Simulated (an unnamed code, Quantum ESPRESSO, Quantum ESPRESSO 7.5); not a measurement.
# Band edges of 1T-GeCl2, 1 layer under strain

Wanted: deformation of the bands of 1T-GeCl2, 1 layer, driven from Python.

Main program and level: Quantum ESPRESSO 7.5; plane-wave DFT, PBE, GBRV ultrasoft pseudopotentials (geometry by the unnamed code with PAW datasets; geometry under PBE).

### 1. Starting point

The cell holds 3 atoms: 2 Cl and 1 Ge. Its edges and angles: a = 3.039 Å, b = 3.039 Å, c = 17.588 Å, α = 90.0°, β = 90.0°, γ = 120.0°. It derives from GeCl2. Vacuum lies along c.

This sheet is a model structure: its symmetry is held, and its stability is not tested here.

### 2. Geometry from the unnamed code

The geometry comes first, from a plane-wave PAW code, so that the later runs on this slab share one structure.

input.yaml

```yaml
crystal:
  lattice:
    - [3.03854, 0.0, 0.0]
    - [-1.51927, 2.6314528304, 0.0]
    - [0.0, 0.0, 17.5883005154]
  atoms:
    - { symbol: Cl, position: [0.6666666667, 0.3333333333, 0.4264198234] }
    - { symbol: Ge, position: [0.0, 0.0, 0.5] }
    - { symbol: Cl, position: [0.3333333333, 0.6666666667, 0.5735801766] }
kpoints:
  mp_grid: { grid: [12, 12, 1] }
hamiltonian:
  xc: pbe
scf:
  occupations: { method: fermi_dirac, width: 0.05 }
  convergence: { dr2_threshold: 1.0e-08 }
efield:
  axis: 3
  dipole_correction: true
  ramp_position: 0.97
  ramp_width: 0.04
relax:
  f_tol: 0.01
  cell: { fix: [c, alpha, beta] }
output:
  write_potential: true
  write_density: true
  volumetric_format: npy
```

Started as:

```bash
dft run input.yaml --threads 2 --pin off --max-ram 4096MiB --backend cpu --events-out ev --progress --plain --runs-dir out
```

Numbers of over 12 decimals in the logs are rounded to 6 here.

Output:

```text
Warning: relax.cell: scf.convergence.dr2_threshold = 1e-8 eV is looser than the 3e-10 eV advised for a relaxation that steers and ends on the stress (1e-10 eV for each atom of the cell: 3). What an SCF threshold leaves in a stress goes as its square root, and in the free energy as the threshold itself, and one threshold admits the most on a small cell: [figures from the program's tests cut] Set scf.convergence.dr2_threshold to 3e-10 eV or tighter. The threshold is an SCF's pass mark: one that does not reach it within its budget of iterations ends unconverged, or closes short of it on a stop that the run arms, and scf.convergence.dr2_threshold's page says what that costs each kind of run
Engine: dft, aarch64-unknown-linux-gnu
Pseudopotentials: kind: paw
Pseudopotential: Cl, paw, valence charge 7, recommended cutoff 420 eV (normal), Cl.paw
Pseudopotential: Ge, paw, valence charge 14, recommended cutoff 420 eV (normal), Ge.paw
Functional definition: PBE
  parameter kappa = 0.804
  parameter beta = 0.066725
  exchange = pbe_x(kappa = kappa, mu = beta*pi^2/3)
  correlation = pbe_c(beta = beta)
Crystal: 3 atoms, lattice volume = 140.632 Å³
Basis set: ecut = 420 eV, 2723 PW (Γ), exchange–correlation on 48×48×240 points (8 copies of the dense FFT grid, shifted against one another)
Bands: 18, of which v1, the nominal top of the filled ones, is band 14 counted from 1 (13 counted from 0)
Symmetry: 6 space group operations
k-points: 19 of 144 (time reversal used)
Non-local potential: Cl, projectors of the file, l = 0: 2, l = 1: 2, l = 2: 2
Non-local potential: Ge, projectors of the file, l = 0: 2, l = 1: 2, l = 2: 3, l = 3: 1
PAW form: soft (Blöchl's): semilocal exchange-correlation on the pseudo side does not see the compensation charge
PAW one-centre angular grid: Cl, 110 points (default); XC on 64 Gauss nodes
PAW one-centre angular grid: Ge, 590 points (default); XC on 64 Gauss nodes
Initial density: superposition of atomic densities (neutral atoms: chi_scale 0, normalization atom), corrected by the library's trained network
Initial wavefunctions: pseudopotential atomic-orbital guess
Functional: x = pbe(κ = 0.804, μ = 0.219515), c = pbe(β = 0.066725)
SCF iter   1: F=—  HF=-6449.733036 eV  |F-HF|=—  |Δ(HF+E_count)|=         —  Δρ=5.40e-3  dr2=7.83e-2  ethr=1.77e-3  p=-0.000 e·Å  D=-5.81e-4 V/Å  ΔV_dip=0.01 eV  dr2_dipole=9.57e-7  V_vac-E_F(+/−)=1.34/1.33 eV  ⟨swp⟩=9.4  Hψ=2251  notcnv=0
efield: sawtooth ramp at fractional position 0.9700 (set: `efield.ramp_position`, or a place that a band, a saddle search or an elastic batch's reference lends), width 0.0400; the density the first Hamiltonian is built on has a dipole p = -0.000 e·Å; the dipole correction subtracts the counter field D = -5.81e-4 V/Å, which shifts the + side's vacuum level by +0.01 eV against the − side's; the planar-averaged density in the ramp window peaks in size at 5.1e-5 e/Å³
preconditioner: auto → none  [insulator: Δε(μ)=0.805 eV  Ē_g=19.144 eV  σ=0.050 eV  W_gap=1.00  n_scr=10 (ndim 8)  ℏωp=16.6 eV  f_vac=0.664  D(μ)=0.00/eV (n_scr^D=0)  ε∞_Penn≈1.7]
SCF iter   2: F=—  HF=-6449.718122 eV  |F-HF|=—  |Δ(HF+E_count)|=   1.49e-2  Δρ=3.62e-3  dr2=3.35e-2  ethr=2.80e-4  p=0.000 e·Å  D=2.04e-4 V/Å  ΔV_dip=-0.00 eV  dr2_dipole=5.73e-6  V_vac-E_F(+/−)=2.10/2.10 eV  ⟨swp⟩=4.2  Hψ=1029  notcnv=0
SCF iter   3: F=—  HF=-6449.711061 eV  |F-HF|=—  |Δ(HF+E_count)|=   7.06e-3  Δρ=1.94e-3  dr2=3.44e-3  ethr=1.20e-4  p=-0.001 e·Å  D=-1.02e-3 V/Å  ΔV_dip=0.02 eV  dr2_dipole=3.64e-5  V_vac-E_F(+/−)=1.88/1.86 eV  ⟨swp⟩=2.5  Hψ=535  notcnv=0
SCF iter   4: F=—  HF=-6449.711427 eV  |F-HF|=—  |Δ(HF+E_count)|=   3.66e-4  Δρ=7.89e-4  dr2=3.54e-3  ethr=1.23e-5  p=0.004 e·Å  D=4.54e-3 V/Å  ΔV_dip=-0.08 eV  dr2_dipole=9.36e-4  V_vac-E_F(+/−)=1.94/2.02 eV  ⟨swp⟩=3.4  Hψ=687  notcnv=0
SCF iter   5: F=—  HF=-6449.711926 eV  |F-HF|=—  |Δ(HF+E_count)|=   4.99e-4  Δρ=7.75e-4  dr2=7.00e-3  ethr=1.23e-5  p=-0.005 e·Å  D=-6.73e-3 V/Å  ΔV_dip=0.12 eV  dr2_dipole=2.00e-3  V_vac-E_F(+/−)=2.06/1.95 eV  ⟨swp⟩=2.4  Hψ=504  notcnv=0
SCF iter   6: F=—  HF=-6449.711236 eV  |F-HF|=—  |Δ(HF+E_count)|=   6.90e-4  Δρ=2.50e-4  dr2=5.75e-4  ethr=1.23e-5  p=-0.002 e·Å  D=-1.93e-3 V/Å  ΔV_dip=0.03 eV  dr2_dipole=1.64e-4  V_vac-E_F(+/−)=2.03/2.00 eV  ⟨swp⟩=1.7  Hψ=402  notcnv=0
SCF iter   7: F=—  HF=-6449.711188 eV  |F-HF|=—  |Δ(HF+E_count)|=   4.85e-5  Δρ=5.49e-5  dr2=2.12e-5  ethr=2.05e-6  p=-0.000 e·Å  D=-1.65e-4 V/Å  ΔV_dip=0.00 eV  dr2_dipole=4.34e-6  V_vac-E_F(+/−)=2.03/2.02 eV  ⟨swp⟩=1.7  Hψ=401  notcnv=0
SCF iter   8: F=—  HF=-6449.711200 eV  |F-HF|=—  |Δ(HF+E_count)|=   1.25e-5  Δρ=1.45e-5  dr2=3.81e-7  ethr=7.56e-8  p=0.000 e·Å  D=2.92e-5 V/Å  ΔV_dip=-0.00 eV  dr2_dipole=3.21e-9  V_vac-E_F(+/−)=2.02/2.03 eV  ⟨swp⟩=2.3  Hψ=532  notcnv=0
SCF iter   9: F=—  HF=-6449.711217 eV  |F-HF|=—  |Δ(HF+E_count)|=   1.69e-5  Δρ=3.36e-6  dr2=2.22e-8  ethr=1.36e-9  p=0.000 e·Å  D=4.55e-5 V/Å  ΔV_dip=-0.00 eV  dr2_dipole=1.63e-9  V_vac-E_F(+/−)=2.02/2.02 eV  ⟨swp⟩=2.6  Hψ=614  notcnv=0
SCF iter  10: F=-6449.711217 eV  HF=-6449.711217 eV  |F-HF|=2.64e-9  |Δ(HF+E_count)|=   2.68e-9  Δρ=1.33e-6  dr2=3.66e-9  ethr=3.57e-11  p=0.000 e·Å  D=3.93e-6 V/Å  ΔV_dip=-0.00 eV  dr2_dipole=3.47e-10  V_vac-E_F(+/−)=2.02/2.02 eV  ⟨swp⟩=10.5  Hψ=2595  notcnv=0
SCF 1 converged in 10 iterations: F = -6449.711217 eV  dr2 = 3.66e-9
  greatest PAW one-centre occupation: 0.999 electrons in one spin orbital (limit 2), on the Ge atom at site 1 (counted from 0), in its partial waves of l = 2
relax step   1: F+E_penalty+E_count = -6449.71121693 eV  Δ(F+E_penalty+E_count) = +0.000e0 eV  max|allowed force component| = 7.425e0 eV/Å  Δτ_max = 0.0000 Å  P = +26.874 GPa  Ω = 140.632 Å³  fix = [c, alpha, beta]  reactions: c +21.895 GPa  (10 SCF iters, accepted)
Crystal: 3 atoms, lattice volume = 154.604 Å³
Basis set: ecut = 420 eV, 3071 PW (Γ), exchange–correlation on 48×48×240 points (8 copies of the dense FFT grid, shifted against one another)
Initial density: handed on by an earlier stage of this run
Initial wavefunctions: those handed on with the density
iter 1 solved again at ethr=8.98e-4 eV; its pass at ethr=3.10e-3 eV (dr2=2.52e-1 eV) is discarded
SCF iter   1: F=—  HF=-6453.541597 eV  |F-HF|=—  |Δ(HF+E_count)|=         —  Δρ=7.85e-3  dr2=2.53e-1  ethr=8.98e-4  p=0.000 e·Å  D=5.11e-6 V/Å  ΔV_dip=-0.00 eV  dr2_dipole=1.18e-10  V_vac-E_F(+/−)=2.76/2.76 eV  ⟨swp⟩=1.0  Hψ=2402  notcnv=0
[...]
relax step  10: F+E_penalty+E_count = -6456.28422911 eV  Δ(F+E_penalty+E_count) = -2.254e-2 eV  max|allowed force component| = 1.115e-1 eV/Å  Δτ_max = 0.0556 Å  P = -0.262 GPa  Ω = 239.503 Å³  energy of the carried Pulay correction = -1.186e-3 eV  fix = [c, alpha, beta]  reactions: c -0.220 GPa  (8 SCF iters, accepted)
relax step  11: F+E_penalty+E_count = -6456.28760569 eV  Δ(F+E_penalty+E_count) = -3.377e-3 eV  max|allowed force component| = 5.971e-2 eV/Å  Δτ_max = 0.0262 Å  P = +0.075 GPa  Ω = 236.975 Å³  energy of the carried Pulay correction = -1.068e-3 eV  fix = [c, alpha, beta]  reactions: c +0.119 GPa  (8 SCF iters, accepted)
relax step  12: F+E_penalty+E_count = -6456.28847204 eV  Δ(F+E_penalty+E_count) = -8.664e-4 eV  max|allowed force component| = 2.030e-3 eV/Å  Δτ_max = 0.0149 Å  P = -0.003 GPa  Ω = 236.395 Å³  energy of the carried Pulay correction = -1.041e-3 eV  fix = [c, alpha, beta]  reactions: c +0.005 GPa  (6 SCF iters, accepted)
Basis set: ecut = 420 eV, 4667 PW (Γ), exchange–correlation on 54×54×240 points (8 copies of the dense FFT grid, shifted against one another)
iter 1 solved again at ethr=4.31e-7 eV; its pass at ethr=3.10e-3 eV (dr2=1.21e-4 eV) is discarded
SCF iter   1: F=—  HF=-6456.256514 eV  |F-HF|=—  |Δ(HF+E_count)|=         —  Δρ=8.41e-4  dr2=5.22e-5  ethr=4.31e-7  p=-0.000 e·Å  D=-4.22e-6 V/Å  ΔV_dip=0.00 eV  dr2_dipole=2.28e-10  V_vac-E_F(+/−)=5.66/5.66 eV  ⟨swp⟩=3.0  Hψ=2864  notcnv=0
efield: sawtooth ramp at fractional position 0.9700 (set: `efield.ramp_position`, or a place that a band, a saddle search or an elastic batch's reference lends), width 0.0400; the density the first Hamiltonian is built on has a dipole p = -0.000 e·Å; the dipole correction subtracts the counter field D = -4.22e-6 V/Å, which shifts the + side's vacuum level by +0.00 eV against the − side's; the planar-averaged density in the ramp window peaks in size at 9.9e-6 e/Å³
preconditioner: auto → Resta (q_TF=auto, 1.912 Å⁻¹)  ε∞=2.0  [insulator: Δε(μ)=2.617 eV  Ē_g=10.326 eV  σ=0.050 eV  W_gap=1.00  n_scr=28 (ndim 8)  ℏωp=10.2 eV  f_vac=0.656  D(μ)=0.00/eV (n_scr^D=0)  ε∞_Penn≈2.0  vacuum switching on, ρ_ref=7.7e-3 e/Å³]
SCF iter   2: F=—  HF=-6456.279047 eV  |F-HF|=—  |Δ(HF+E_count)|=   2.25e-2  Δρ=4.23e-4  dr2=1.53e-5  ethr=1.86e-7  p=-0.000 e·Å  D=-9.15e-6 V/Å  ΔV_dip=0.00 eV  dr2_dipole=2.03e-10  V_vac-E_F(+/−)=5.67/5.67 eV  ⟨swp⟩=2.2  Hψ=592  notcnv=0
SCF iter   3: F=—  HF=-6456.287387 eV  |F-HF|=—  |Δ(HF+E_count)|=   8.34e-3  Δρ=1.73e-4  dr2=2.21e-6  ethr=5.47e-8  p=-0.000 e·Å  D=-3.66e-6 V/Å  ΔV_dip=0.00 eV  dr2_dipole=3.41e-10  V_vac-E_F(+/−)=5.67/5.67 eV  ⟨swp⟩=2.2  Hψ=589  notcnv=0
SCF iter   4: F=—  HF=-6456.289511 eV  |F-HF|=—  |Δ(HF+E_count)|=   2.12e-3  Δρ=1.57e-5  dr2=8.40e-8  ethr=7.88e-9  p=-0.000 e·Å  D=-1.47e-5 V/Å  ΔV_dip=0.00 eV  dr2_dipole=2.35e-9  V_vac-E_F(+/−)=5.66/5.66 eV  ⟨swp⟩=3.1  Hψ=794  notcnv=0
SCF iter   5: F=—  HF=-6456.289544 eV  |F-HF|=—  |Δ(HF+E_count)|=   3.30e-5  Δρ=3.31e-6  dr2=5.96e-8  ethr=3.57e-11  p=0.000 e·Å  D=1.02e-5 V/Å  ΔV_dip=-0.00 eV  dr2_dipole=1.06e-8  V_vac-E_F(+/−)=5.66/5.66 eV  ⟨swp⟩=13.4  Hψ=2741  notcnv=0
SCF iter   6: F=—  HF=-6456.289545 eV  |F-HF|=—  |Δ(HF+E_count)|=   3.21e-7  Δρ=1.63e-6  dr2=2.22e-8  ethr=2.13e-10  p=-0.000 e·Å  D=-1.77e-5 V/Å  ΔV_dip=0.00 eV  dr2_dipole=4.41e-9  V_vac-E_F(+/−)=5.66/5.66 eV  ⟨swp⟩=2.0  Hψ=624  notcnv=0
SCF iter   7: F=-6456.289545 eV  HF=-6456.289545 eV  |F-HF|=1.35e-8  |Δ(HF+E_count)|=   1.80e-8  Δρ=5.89e-7  dr2=1.21e-9  ethr=3.57e-11  p=-0.000 e·Å  D=-6.56e-6 V/Å  ΔV_dip=0.00 eV  dr2_dipole=9.93e-13  V_vac-E_F(+/−)=5.66/5.66 eV  ⟨swp⟩=8.9  Hψ=2079  notcnv=0
SCF 13 converged in 7 iterations: F = -6456.289545 eV  dr2 = 1.21e-9
relax step  13: F+E_penalty+E_count = -6456.28954476 eV  Δ(F+E_penalty+E_count) = -1.073e-3 eV  max|allowed force component| = 1.852e-3 eV/Å  Δτ_max = 0.0000 Å  P = +0.001 GPa  Ω = 236.395 Å³  fix = [c, alpha, beta]  reactions: c +0.004 GPa  stress off target by 6.04e-5 GPa on what of the cell is left free  SCF on the basis re-selected at this cell (its energy is not comparable with the rows above)  (7 SCF iters)
basis re-selected at this cell: Δ(F+E_penalty+E_count) = -1.073e-3 eV, ΔP = +0.004 GPa vs the last step (what re-selecting the basis moved, of the pressure what is left beyond the Pulay correction that the steps carried, after the strain that the cell walked since its last selection, with what the two solves' SCF thresholds leave and, on support functions, any second-order correction that the steps lacked; it is no measure of the basis error at this ecutwfc). The dense FFT grid was sized anew with the basis: this SCF ran on 27×27×120 points, the steps before it on 25×25×120, so part of this shift can come from that change (see relax.cell in the input reference). [rest of the remark cut]
WARN: The input density's exchange-correlation potential varies sharply where the density is thin. Do not read a vacuum level from v_tot or v_xc, or from such a field of the output density. On a cell that repeats whose density bears no net charge and no dipole along the vacuum's axis use v_es (v_loc + v_h of the components); under efield.dipole_correction with no amplitude use v_es + v_field, which holds any external [...]
SCF converged after 7 iterations
Free energy (F): -6456.289545 eV
Harris-Foulkes:  -6456.289545 eV  (|F-HF|=1.35e-8)
Internal energy: -6456.289545 eV  (E = F + TS)
E sigma→0 (E₀):  -6456.289545 eV
Fermi energy:    -2.367942 eV
Dipole field:    D = -0.000008 V/Å  (p = -0.000010 e·Å, saw-weighted, corrected)
Work function:   Φ+ = 5.6640 eV   Φ− = 5.6639 eV
Levels:          The Fermi level and band energies are counted from a zero that moves with the ramp; work functions are not
--- Per-component energies (eV) ---
  E_band       = -436.898669
  E_kinetic    = 428.133728
  E_local      = -12248.574744  (includes V_loc(G=0)·N_el)
  E_nonlocal   = 468.155688
  E_hartree    = 5756.165648
  E_xc         = -288.240501
  E_vxc        = -306.058901  (∫ρ·V_xc dr)
  E_paw        = -3329.786156  (= ΣΔE_a)
  E_vpaw       = -290.885765  (= ΣTr[D̂ρ^β])
  E_aug_tail   = 0.000509  (compensation charges beyond the density's cutoff)
  E_efield     = 0.000000  (sawtooth field / dipole correction)
  E_vefield    = 0.000038  (∫n·V_field dr)
  E_ewald      = 2757.856284
  E_smearing   = -0.000000  (= −TS)
  E_closure    = 0.000000  (closes the sum)
  Σ components = -6456.289545   (vs F -6456.289545, Δ=0.00e0)
--- Forces (eV/Å), atoms counted from 1 ---
  atom   1  Cl    -0.00000000     0.00000000    -0.00182283
  atom   2  Ge    -0.00000000    -0.00000000    -0.00002968
  atom   3  Cl     0.00000000    -0.00000000     0.00185245
  max |Σ_I F_I| component: 6.00e-8 eV/Å
--- Stress (GPa, compression-positive) ---
        0.000060      -0.000000       0.000000
        0.000000       0.000060       0.000000
        0.000000       0.000000       0.003690
  P = ⅓ Tr σ = 0.0013 GPa (0.013 kbar)
--- Band table (eV; the first three rows and the last of 19) ---
  k-point 0: bands = [... 10 lower, -5.4308, -5.4308, -5.3825, -4.3849, -1.1228, 0.2956, 0.2956, 2.7761]
  k-point 1: bands = [... 10 lower, -5.5195, -5.3735, -5.3488, -4.1972, -0.9129, 0.2346, 0.3688, 2.9002]
  k-point 2: bands = [... 10 lower, -5.7939, -5.3644, -5.3074, -3.9576, -0.5210, 0.2809, 0.5544, 3.1888]
  k-point 18: bands = [... 10 lower, -6.7884, -5.4411, -5.4411, -3.7378, 0.9170, 0.9170, 1.2664, 4.9723]
--- Relaxed structure (11 steps of the walk, 11 accepted, 2 SCFs on fresh bases) ---
  F+E_penalty+E_count = -6456.28954476 eV   max|allowed force component| = 1.852e-3 eV/Å   (the final SCF, on the basis selected at the relaxed cell)
  cell:  # Å, volume = 236.3953 Å³
    - [3.939509, 0, 0]
    - [-1.969755, 3.411715, 0]
    - [0, 0, 17.5883005154]
  atoms:
    - { symbol: Cl, position: [0.666667, 0.333333, 0.416425] }
    - { symbol: Ge, position: [0, 0, 0.500000] }
    - { symbol: Cl, position: [0.333333, 0.666667, 0.583575] }
```

Wall time 29 s (2 threads of Arm Neoverse V2, shared host); peak memory 0.44 GiB; 57 s of CPU time.

The steps of the relaxation:

| step | energy less that of the first step (eV) | largest force component (eV/Å) | pressure (GPa) | volume (Å³) |
| --- | --- | --- | --- | --- |
| 1 | 0.0000 | 7.4251 | 26.87 | 140.63 |
| 2 | -3.7882 | 3.9235 | 14.13 | 154.60 |
| 3 | -5.6294 | 1.1086 | 5.53 | 169.28 |
| 4 | -6.1141 | 0.3747 | 2.61 | 184.65 |
| 5 | -6.3275 | 0.0670 | 0.79 | 200.80 |
| 6 | -6.3602 | 0.0026 | -0.14 | 211.57 |
| 7 | -6.3605 | 0.0021 | -0.06 | 210.57 |
| 8* | -6.4894 | 0.0021 | 0.80 | 210.57 |
| 9 | -6.5505 | 0.0021 | 0.42 | 221.50 |
| 10 | -6.5730 | 0.1115 | -0.26 | 239.50 |
| 11 | -6.5764 | 0.0597 | 0.08 | 236.97 |
| 12 | -6.5773 | 0.0020 | 0.00 | 236.40 |
| 13* | -6.5783 | 0.0019 | 0.00 | 236.40 |

Relaxation steps marked * repeat the geometry before them on a plane-wave basis chosen anew for their cell, so energy and pressure can jump there.

Forces are held to the 6 operations that the run works with; a distortion that breaks them can't arise in this run.

| cell as run | before | after | change |
| --- | --- | --- | --- |
| a (Å) | 3.039 | 3.940 | +29.7 % |
| b (Å) | 3.039 | 3.940 | +29.7 % |

The atoms that moved most (Å, along periodic axes as changes of fractional coordinates times the final cell, across vacuum about the mean position):

| atom | dx | dy | dz | length |
| --- | --- | --- | --- | --- |
| Cl1 | 0.000 | 0.000 | -0.176 | 0.176 |
| Cl3 | 0.000 | 0.000 | 0.176 | 0.176 |

Final coordinates:

```xyz
3
Lattice="3.9395 0.0000 0.0000 -1.9698 3.4117 0.0000 0.0000 0.0000 17.5883" Properties=species:S:1:pos:R:3
Cl    1.9698    1.1372    7.3242
Ge    0.0000    0.0000    8.7942
Cl    0.0000    2.2745   10.2641
```

Read from the output:

| Property | Result |
| --- | --- |
| free energy | -6456.2895 eV |
| Fermi energy | -2.368 eV |
| gap by band count | 2.615 eV |
| symmetry operations | 6 |
| dipole along the normal | -1.02e-5 e·Å |
| vacuum level at the upper face over a Fermi level inside the gap | 5.664 eV |
| vacuum level at the lower face over a Fermi level inside the gap | 5.664 eV |

(Continued in part 2 of 2.)

[Logs are printed without paths, hosts, clocks, repeated set-up lines and the standing remarks that a program may print on its own settings, such as how far it seeks lower states.]

[Hosts, paths, dates, database ids (printed as entryN), source tags and the programs' standing remarks are cut or masked in the printed files.]

[Maps of the electrostatic potential energy from the unnamed code leave out the sawtooth potential of an applied field or a dipole correction, so their vacuum need not be flat; planar profiles and work functions include it.]
